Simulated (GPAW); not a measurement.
**Local fields in the sheet polarisability of MoSeS (multilayer of trigonal-prismatic sheets)**

Wanted: the sheet polarisability of MoSeS (multilayer of trigonal-prismatic sheets), with cost.

Main program and level: GPAW 26.7.0; LDA and many-body steps on it, plane waves.

Most raw output is cut from this account.

## Step 1: The starting structure

The cell holds 9 atoms: 3 Mo, 3 S and 3 Se. Cell: a = 3.178 Å, b = 3.178 Å, c = 26.800 Å, α = 90.0°, β = 90.0°, γ = 120.0°. Vacuum lies along c.

Structure file:

```xyz
9
Lattice="3.1783 0.0000 0.0000 -1.5892 2.7525 0.0000 0.0000 0.0000 26.8000" Properties=species:S:1:pos:R:3
Mo    0.0000    1.8350    7.1740
S     1.5892    0.9175    8.6935
Se    1.5892    0.9175    5.4842
Mo    1.5892    0.9175   13.4578
S     0.0000    1.8350   14.9776
Se    0.0000    1.8350   11.7647
Mo    0.0000    1.8350   19.7420
S     1.5892    0.9175   21.2577
Se    1.5892    0.9175   18.0484
```

The structure was relaxed with LDA. The runs that relaxed it are not among those shown.

## Step 2: Empty states on the mesh, 9×9×1 mesh, 157 bands

This step: GPAW 26.7.0; DFT, LDA, plane waves, PAW.

The sums over transitions need many empty states on a uniform mesh; this step solves for them.

run.py

```python
import json
import numpy as np
from gpaw.mpi import world
from gpaw import GPAW

calc = GPAW('gs.gpw').fixed_density(kpts={'size': (9, 9, 1), 'gamma': True},
    nbands=183,
    convergence={'bands': 157},
    txt='nscf.txt')
calc.write('full.gpw', mode='all')
res = {}
kpts = calc.get_ibz_k_points()
res['kpts'] = kpts
res['eigenvalues'] = [calc.get_eigenvalues(kpt=k) for k in range(len(kpts))]
res['n_electrons'] = calc.get_number_of_electrons()

if world.rank == 0:
    with open('result.json', 'w') as f:
        json.dump(res, f, default=lambda x: x.tolist())
```

Launch:

```sh
$ mpirun -n 12 gpaw python run.py
```

It took 27 s on 12 MPI ranks of Arm Neoverse V2, shared host; peak memory 3.3 GiB.

Numbers from this step:

| Property | Result |
| --- | --- |
| gap | 0.6393 eV |
| k of the valence top | 0, 0, 0 |
| k of the conduction bottom | 0.3333, 0.3333, 0 |
| least direct gap | 0.8485 eV |
| k points computed | 12 |
| lowest point of the top converged band, above the valence top | 30.40 eV |

On this mesh the gap is 0.639 eV.

## Step 3: RPA response

The response function is computed on a frequency grid, with local fields up to the given cutoff.

This step: linear response, RPA, on LDA, plane waves, PAW.

run.py

```python
import json
import numpy as np
from gpaw.mpi import world
from gpaw.response.df import DielectricFunction

df = DielectricFunction('full.gpw',
    ecut=50,
    nbands=157,
    eta=0.2,
    frequencies={'type': 'nonlinear', 'domega0': 0.05, 'omega2': 10.0},
    intraband=False,
    truncation='2D',
    txt='df.txt')
res = {'optical': {}, 'eels': []}
for d in 'x':
    y0, y = df.get_polarizability(direction=d, xc='RPA', filename=None)
    res['optical'][d] = [y0.real, y0.imag, y.real, y.imag]
res['w'] = df.get_frequencies()
for q_c in [[0.1111111111, 0, 0], [0.2222222222, 0, 0], [0.4444444444, 0, 0], [0.7777777778, 0, 0], [1.2222222222, 0, 0]]:
    res['eels'].append(df.get_eels_spectrum(q_c=q_c, xc='RPA', filename=None))

if world.rank == 0:
    with open('result.json', 'w') as f:
        json.dump(res, f, default=lambda x: x.tolist())
```

Launch:

```sh
$ mpirun -n 12 gpaw python run.py
```

The job ended after 55 s (12 MPI ranks; peak memory 11 GiB).

This step gave:

```
static polarisability of the sheet (Å) : 20.22
the same without local fields          : 21.42
```

The static value is 20.22.

RPA, broadening 0.2 eV. Table of Im polarisability of the sheet by photon energy; read off at these points:

```csv
photon energy (eV),"xx, no local fields (Å)","xx, local fields (Å)"
0.0,0,0
1.0,1.20,1.07
2.0,10.1,8.29
3.0,31.9,31.9
4.0,23.7,23.6
5.0,16.1,14.9
6.0,12.1,11.2
7.0,7.05,7.00
8.0,4.54,4.51
9.0,4.62,4.26
10.0,7.77,6.47
10.2,7.96,6.64
11.0,6.62,5.63
12.0,4.91,4.20
13.0,3.58,3.06
14.0,3.24,2.65
15.0,2.50,2.18
16.0,1.77,1.70
17.0,1.40,1.36
18.0,0.933,1.37
19.0,0.704,1.11
20.0,0.552,0.894
21.0,0.456,0.765
22.0,0.339,0.596
23.0,0.313,0.530
24.0,0.255,0.434
25.0,0.230,0.352
26.0,0.199,0.298
27.0,0.170,0.245
28.0,0.143,0.202
29.0,0.132,0.179
30.0,0.127,0.156
31.0,0.128,0.168
32.0,0.118,0.148
33.0,0.102,0.124
34.0,0.0892,0.121
35.0,0.0993,0.113
36.0,0.241,0.110
37.0,1.55,0.118
38.0,1.25,0.131
39.0,0.535,0.184
```

## Step 4: RPA response, local-field cutoff (9×9×1 mesh, 157 bands, screening to 5 eV, broadening 0.2 eV)

Changes to run.py since step 3:

```diff
@@ -6,3 +6,3 @@
 df = DielectricFunction('full.gpw',
-    ecut=50,
+    ecut=5,
     nbands=157,
@@ -18,3 +18,3 @@
 res['w'] = df.get_frequencies()
-for q_c in [[0.1111111111, 0, 0], [0.2222222222, 0, 0], [0.4444444444, 0, 0], [0.7777777778, 0, 0], [1.2222222222, 0, 0]]:
+for q_c in [[0.4444444444, 0, 0]]:
     res['eels'].append(df.get_eels_spectrum(q_c=q_c, xc='RPA', filename=None))
```

Launch:

```sh
$ mpirun -n 12 gpaw python run.py
```

Run time: 12 s. Hardware: 12 MPI ranks; peak memory 5.1 GiB; 2.4 min of CPU time.

Numbers from this step:

```yaml
static_polarisability_of_the_sheet_a: 21.42
the_same_without_local_fields: 21.42
```

The static value is 21.42.

RPA, broadening 0.2 eV. Im polarisability of the sheet against photon energy; read off at these points:

| photon energy (eV) | xx, no local fields (Å) | xx, local fields (Å) |
| --- | --- | --- |
| 0.0 | 0 | 0 |
| 2.0 | 10.1 | 10.1 |
| 3.0 | 31.9 | 31.9 |
| 4.0 | 23.7 | 23.7 |
| 6.0 | 12.1 | 12.1 |
| 8.0 | 4.54 | 4.54 |
| 10.0 | 7.77 | 7.77 |
| 12.0 | 4.91 | 4.91 |
| 14.0 | 3.24 | 3.24 |
| 16.0 | 1.77 | 1.77 |
| 18.0 | 0.933 | 0.933 |
| 20.0 | 0.552 | 0.552 |
| 22.0 | 0.339 | 0.339 |
| 24.0 | 0.255 | 0.255 |
| 26.0 | 0.199 | 0.199 |
| 28.0 | 0.143 | 0.143 |
| 30.0 | 0.127 | 0.127 |
| 32.0 | 0.118 | 0.118 |
| 34.0 | 0.0892 | 0.0892 |
| 36.0 | 0.241 | 0.241 |
| 38.0 | 1.25 | 1.25 |

## Step 5: RPA response, fewer bands (9×9×1 mesh, 44 bands, screening to 50 eV, broadening 0.2 eV)

Changes to run.py since step 4:

```diff
@@ -6,4 +6,4 @@
 df = DielectricFunction('full.gpw',
-    ecut=5,
-    nbands=157,
+    ecut=50,
+    nbands=44,
     eta=0.2,
@@ -18,3 +18,3 @@
 res['w'] = df.get_frequencies()
-for q_c in [[0.4444444444, 0, 0]]:
+for q_c in []:
     res['eels'].append(df.get_eels_spectrum(q_c=q_c, xc='RPA', filename=None))
```

Launch:

```sh
$ mpirun -n 12 gpaw python run.py
```

Wall time 5.3 s (12 MPI ranks); peak memory 7.5 GiB; 62 s of CPU time.

Numbers from this step:

```yaml
static_polarisability_of_the_sheet_a: 12.28
the_same_without_local_fields: 12.81
```

## Step 6: RPA response, scissors (9×9×1 mesh, 157 bands, screening to 50 eV, broadening 0.2 eV)

Changes to run.py since step 5:

```diff
@@ -7,3 +7,3 @@
     ecut=50,
-    nbands=44,
+    nbands=157,
     eta=0.2,
@@ -12,2 +12,3 @@
     truncation='2D',
+    eshift=1.5,
     txt='df.txt')
```

Launch:

```sh
$ mpirun -n 12 gpaw python run.py
```

It took 9.2 s on 12 MPI ranks; peak memory 9.7 GiB; 1.8 min of CPU time.

This step gave:

- static polarisability of the sheet (Å): 14.53
- the same without local fields: 15.25

The static value is 14.53.

## Step 7: RPA response, unknown integration mode (9×9×1 mesh, 157 bands, screening to 30 eV, broadening 0.2 eV)

Changes to run.py since step 6:

```diff
@@ -6,3 +6,3 @@
 df = DielectricFunction('full.gpw',
-    ecut=50,
+    ecut=30,
     nbands=157,
@@ -12,3 +12,3 @@
     truncation='2D',
-    eshift=1.5,
+    integrationmode='gaussian',
     txt='df.txt')
```

Launch:

```sh
$ mpirun -n 12 gpaw python run.py
```

It took 12 s on 12 MPI ranks; peak memory 1.9 GiB.

The run stopped with an error after 12 s.

The program's words: ValueError: Integration mode "gaussian" not implemented.

The fault put into this input: unknown integration mode.

## Step 8: The runs together

Times are wall times on 12 MPI ranks of Arm Neoverse V2, shared host, good to a factor of about two.

The polarisability of a sheet is α = (ε − 1) L / 4π, with L the height of the cell, and does not depend on L.

```csv
run,static polarisability (Å),without local fields,time
RPA response,20.22,21.42,55 s
"RPA response, local-field cutoff (9×9×1 mesh, 157 bands, screening to 5 eV, broadening 0.2 eV)",21.42,21.42,12 s
"RPA response, fewer bands (9×9×1 mesh, 44 bands, screening to 50 eV, broadening 0.2 eV)",12.28,12.81,5.3 s
"RPA response, scissors (9×9×1 mesh, 157 bands, screening to 50 eV, broadening 0.2 eV)",14.53,15.25,9.2 s
```

## Step 9: Outcome

| Property | Result |
| --- | --- |
| RPA response | static polarisability (Å) 20.22 |
| RPA response, local-field cutoff (9×9×1 mesh, 157 bands, screening to 5 eV, broadening 0.2 eV) | static polarisability (Å) 21.42 |
| RPA response, fewer bands (9×9×1 mesh, 44 bands, screening to 50 eV, broadening 0.2 eV) | static polarisability (Å) 12.28 |
| RPA response, scissors (9×9×1 mesh, 157 bands, screening to 50 eV, broadening 0.2 eV) | static polarisability (Å) 14.53 |

In the optical limit the electronic static polarisability (Å) is 20.22, against 21.42 without local fields. RPA response, local-field cutoff (9×9×1 mesh, 157 bands, screening to 5 eV, broadening 0.2 eV): static polarisability (Å) = 21.42. RPA response, fewer bands (9×9×1 mesh, 44 bands, screening to 50 eV, broadening 0.2 eV): static polarisability (Å) = 12.28. RPA response, scissors (9×9×1 mesh, 157 bands, screening to 50 eV, broadening 0.2 eV): static polarisability (Å) = 14.53. ε(0) converges slowly with a Γ-centred mesh, and this one is not shown settled. Unless a shift is named, the levels are those of the density functional, and only a kernel with a long-range part can bind an exciton.

[Paths, hosts, dates, memory and timing lines, banners, echoed tables and standing remarks are left out of the program output.]

[Logs are printed without paths, hosts, clocks, repeated set-up lines and the standing remarks that a program may print on its own settings, such as how far it seeks lower states.]

[Runs of the session that timed out or met a known fault of the program may be left out.]

[Hosts, paths, dates, database ids (printed as entryN), source tags and the programs' standing remarks are cut or masked in the printed files.]
